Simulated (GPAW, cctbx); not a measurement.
# TiTl2Cl6: deformation density and structure factors from DFT

Aim: compute the bonding part of the density of TiTl2Cl6, find which reflections carry it, and see how it biases an ordinary refinement.

The cell comes from substitution in a known structure type and wasn't matched to any measured phase. All numbers below are calculated.

### 1. Find the equilibrium geometry

The density hangs on the geometry, so cell and atoms are relaxed first, with the symmetry held. The cutoff is set higher than for the density because stress converges slowly with plane waves.

Settings: GPAW 26.7.0, PBE, 570 eV, 3×3×3 k-points, Fermi–Dirac width 0.05 eV, BFGS to 0.03 eV/Å.

```text
cell
1.0
     0.000000000    4.942000000    4.942000000
     4.942000000    0.000000000    4.942000000
     4.942000000    4.942000000    0.000000000
Tl Ti Cl
2 1 6
Direct
0.250000000 0.250000000 0.250000000
0.750000000 0.750000000 0.750000000
0.000000000 0.000000000 0.000000000
0.234400000 0.234400000 0.765600000
0.765600000 0.765600000 0.234400000
0.234400000 0.765600000 0.765600000
0.234400000 0.765600000 0.234400000
0.765600000 0.234400000 0.234400000
0.765600000 0.234400000 0.765600000
```

```console
$ OMP_NUM_THREADS=1 mpirun -n 4 gpaw python run.py > gpaw.log
```

```text
BFGS:    0      -34.695822        0.534156
BFGS:    1      -34.722657        0.403146
BFGS:    2      -34.764688        0.096779
BFGS:    3      -34.765252        0.081865
...
BFGS:    7      -34.784335        0.108202
BFGS:    8      -34.789412        0.051861
BFGS:    9      -34.790267        0.007315
cell  7.0948 7.0948 7.0948  60.00 60.00 60.00
volume 252.530 A^3, largest force 0.007 eV/A, largest stress 0.04 GPa
```

After 9 steps the volume has changed by +4.6 % and the energy by -0.094 eV; the largest stress left is 0.04 GPa. It took 1.8 min on 4 cores of Arm Neoverse V2 (shared host), peak memory 1.5 GiB.

Relaxed structure: Fm-3m (no. 225), a = 10.0336 Å, b = 10.0336 Å, c = 10.0336 Å, α = 90.00°, β = 90.00°, γ = 90.00°.

| atom | mult. | x | y | z |
| --- | --- | --- | --- | --- |
| Tl1 | 8 | 1/4 | 3/4 | 3/4 |
| Ti1 | 4 | 0 | 0 | 0 |
| Cl1 | 24 | 1/2 | 0 | 0.7352 |

### 2. Density and charge transfer

X-rays see the whole electron density, so the PAW density is rebuilt with its core regions. Subtracting spherical free atoms from the same code cancels the cores and leaves the deformation density Δρ, the part due to bonding.

Settings: PBE, 450 eV, 3×3×3 k-points, Fermi–Dirac width 0.05 eV; primitive cell of 9 atoms.

```console
$ OMP_NUM_THREADS=1 mpirun -n 4 gpaw python run.py > gpaw.log
```

```text
|iter:   1|       0s |  -36.629508 | -0.39 |       |
|iter:   2|       1s |  -36.086958 | -1.53 | -1.20 |
|iter:   3|       1s |  -34.778050 | -1.43 | -1.27 |
...
|iter:   9|       6s |  -34.597701c| -6.25 | -3.75 |
|iter:  10|       6s |  -34.597701c| -7.39 | -4.54c|
|iter:  11|       7s |  -34.597701c| -7.75c| -5.02c|
```

```text
grid (70, 70, 70)  electrons 286.000  moved by bonding 1.677 e
deformation density beyond 0.5 A of the nuclei: max 0.203, min -0.229 e/A^3
atom        x       y       z   Voronoi charge  moment
Tl1    0.2500  0.2500  0.2500      0.361       0.00
Tl2    0.7500  0.7500  0.7500      0.361       0.00
Ti3    0.0000  0.0000  0.0000      0.302       0.00
Cl4    0.2352  0.2352  0.7648     -0.171       0.00
Cl5    0.7648  0.7648  0.2352     -0.171       0.00
Cl6    0.2352  0.7648  0.7648     -0.171       0.00
Cl7    0.2352  0.7648  0.2352     -0.171       0.00
Cl8    0.7648  0.2352  0.2352     -0.171       0.00
Cl9    0.7648  0.2352  0.7648     -0.171       0.00
mean inner potential of superposed free atoms 11.905 V
total magnetic moment 0.000 muB
```

Deformation density in a plane through the shortest contact of the Ti atom at the origin, in 0.01 e/Å³ (clipped at ±99); x from -1.6 to 4.0 Å, y from 2.4 down to -2.4 Å:

```text
  0   1   3   2   .   .   3   2   1   0  -1  -1  -1   0   0   2
  0   1   2   0   .   .   2   2   0   0  -1  -1   0   0   0   1
  0   0   2   8  12  11   6   1   0   0   0   0   0   0   0   0
  0   0   1   6  12  10   4   0   0   1   1   1   1   0   0   0
  3   2  -2  -3   5   2  -4  -1   3   3   3   4   3   0   0   0
  9   8   0 -11   .  -8  -8   3  10   6  -2   .   1   0  -1   0
 12  13   7  21   .   .  12   9  15   6   .   .  -4  -2  -1   0
  9   8   0 -11   .  -8  -8   3  10   6  -2   .   1   0  -1   0
  3   2  -2  -3   6   2  -4  -1   3   3   2   4   2   0   0   0
  0   0   1   6  12  10   4   0   0   1   1   1   1   0   0   0
  0   0   3   8  12  11   6   1   0   0   0   0   0   0   0   0
  0   1   2   0   .   .   2   2   0   0  -1  -1   0   0   0   1
  0   1   3   2   .   .   3   2   1   0  -1  -1  -1   0   0   2
```

Atoms in or within 0.15 Å of the plane: Ti (0.0, 0.0), Cl (2.4, 0.0), Cl (0.0, 2.4), Cl (0.0, -2.4) Å. Dots mark points within about 0.45 Å of a nucleus; large values next to them are atomic features.

Cl gains most (-0.17 e) and Tl loses most (+0.36 e); Cl is the most electronegative element, but the order of the others doesn't follow electronegativity. Such charges fall far short of formal ones, since overlapping free atoms already put density on their neighbours. Along the shortest contact from the Ti atom at the map's origin, Ti–Cl at 2.36 Å, Δρ is +0.12 e/Å³ at the midpoint; the highest value on the line, +0.20, lies at the edge of the range, 0.5 Å from Ti, and is an atomic rather than a bond feature: the build-up leans to one atom, as in a polar bond or on the flank of an anion. At the midpoints of other shortest contacts it is 0.00 (Cl–Cl, 3.34 Å) e/Å³. Point values carry grid noise of about 0.01 e/Å³. The run needed 11 iterations, 14 s.

### 3. Structure factors

The Fourier components of Δρ, added to those of the free atoms, give the static X-ray structure factors; the Mott–Bethe relation turns them into the Fourier components V of the potential that fast electrons feel.

```text
static structure factors of the conventional cell: F in electrons, V (Mott-Bethe) in volts
   h  k  l      d  |F| table  |F| free   |F| DFT   change   |V| free  |V| DFT  change %
   1  1  1  5.7929   114.429   114.587   114.986    0.399     1.705    1.644     -3.6
   0  2  0  5.0168   412.641   412.218   410.309   -1.909     1.079    1.297     20.2
   0  2  2  3.5474   553.478   553.236   551.444   -1.792     2.937    3.039      3.5
   1  3  1  3.0252    59.173    59.018    58.412   -0.606     0.698    0.724      3.6
   2  2  2  2.8965   804.051   804.313   807.315    3.002     5.965    5.851     -1.9
   0  4  0  2.5084   897.115   897.066   898.209    1.143     6.786    6.753     -0.5
   1  3  3  2.3019    20.123    19.842    18.402   -1.441     0.145    0.180     23.8
   0  4  2  2.2436   388.316   388.120   388.855    0.735     0.978    0.961     -1.7
   2  4  2  2.0481   491.991   491.375   491.291   -0.084     1.980    1.982      0.1
   3  3  3  1.9310    11.444    11.728    13.449    1.721     0.209    0.179    -14.0
   1  5  1  1.9310   110.006   109.969   110.229    0.260     1.084    1.079     -0.4
   0  4  4  1.7737   780.782   780.887   779.935   -0.952     4.920    4.933      0.3
   1  5  3  1.6960    73.861    73.831    73.372   -0.459     0.656    0.662      0.9
   2  4  4  1.6723   367.801   367.450   368.679    1.228     0.923    0.907     -1.7
```

The largest X-ray change is +3.00 e on 222, 0.4 % of |F|. For electrons V goes as (Z − F)/g², so a change of F counts against Z − F, which is small at low angle and wherever the atoms' terms cancel: |V| of 133 moves by +23.8 % (0.14 to 0.18 V) against -7.3 % in |F|. The last three rows still change by up to 1.23 e; the table stops while the angles are still low. The tabulated Hartree–Fock atoms differ from the free DFT atoms by up to 0.62 e, so the choice of reference atom matters too.

### 4. How cheap can the run be?

Cutoff and k-mesh: one is changed at a time, to find what the result needs.

```
         run  ΔF 222 (e)  ΔF 020 (e)  ΔF 022 (e)  q(Cl) (e)  moved (e)   time
450 eV 3×3×3      +3.002      -1.909      -1.792     -0.171      1.677   14 s
250 eV 3×3×3      +2.960      -1.925      -1.867     -0.172      1.701  8.3 s
350 eV 3×3×3      +2.983      -1.912      -1.816     -0.168      1.634   10 s
750 eV 3×3×3      +3.010      -1.910      -1.794     -0.169      1.689   25 s
450 eV 2×2×2      +3.067      -1.944      -1.810     -0.173      1.699   11 s
450 eV 2×2×2      +3.067      -1.944      -1.810     -0.173      1.699   11 s
```

Within 0.06 e of the base on all three: 350 eV 3×3×3 and 750 eV 3×3×3. The largest error, 0.075 e, comes with 250 eV 3×3×3. Times are from shared hosts.

### 5. What a spherical-atom refinement makes of it

Routine crystallography fits spherical atoms. To see the bias, intensities are simulated from tabulated atoms plus the DFT change ΔF, so that bonding alone can misfit (8392 reflections of the full sphere, merged to the counts below, to 0.5 Å, 1 % proportional noise plus counting noise, assumed isotropic U as listed, Δρ smeared by the mean U) and refined with cctbx over different ranges.

| range | data | R1 | GooF | U Tl1 (true 0.0027) | U Ti1 (true 0.0044) | U Cl1 (true 0.0048) | largest shift (Å) | Δρ max, min (e/Å³) |
| --- | --- | --- | --- | --- | --- | --- | --- | --- |
| all data | 260 | 0.0023 | 1.13 | 0.0027 | 0.0044 | 0.0048 | 0.0000 | 0.23, -0.23 |
| low resolution, d > 0.84 | 69 | 0.0023 | 1.36 | 0.0027 | 0.0044 | 0.0048 | 0.0002 | 0.15, -0.12 |
| high order, d < 0.75 | 170 | 0.0023 | 1.04 | 0.0027 | 0.0044 | 0.0048 | 0.0001 | 0.21, -0.16 |
| occupancies free, d > 0.7 | 110 | 0.0022 | 1.18 | 0.0027 | 0.0041 | 0.0047 | 0.0002 | 0.14, -0.15 |

With all data GooF is 1.13, diluted by the many high-angle data; the misfit shows at low resolution; the top residual peak lies 2.15 Å from Cl and 2.70 Å from Cl. No U is off by more than 3 s.u. at low resolution. With Tl1 held at 1 and the scale free, the other occupancies refine to Ti1 0.993(0.003) and Cl1 0.999(0.002), within three s.u. of full.

### 6. Answer

Bonding moves 1.68 e in the primitive cell of TiTl2Cl6 and changes the structure factors of the conventional cell in the table above by at most 3.00 e (222, 0.4 %), and among reflections above 2 % of the strongest by up to 7.3 % (133). The shortest bond, Ti–Cl, has Δρ = +0.12 e/Å³ at its midpoint, on a slope that rises towards one atom. Within 0.06 e of the base on all three: 350 eV 3×3×3 and 750 eV 3×3×3. The largest error, 0.075 e, comes with 250 eV 3×3×3. With all data GooF is 1.13, diluted by the many high-angle data. Limits: static density, frozen cores, no spin–orbit coupling; no Hubbard U on Ti.

[Outputs are excerpts: Python notices, other lines and further rows are left out; steps that failed or that the build refused (PBEsol, TPSS) are not shown.]

[Logs are printed without paths, hosts, clocks, repeated set-up lines and the standing remarks that a program may print on its own settings, such as how far it seeks lower states.]
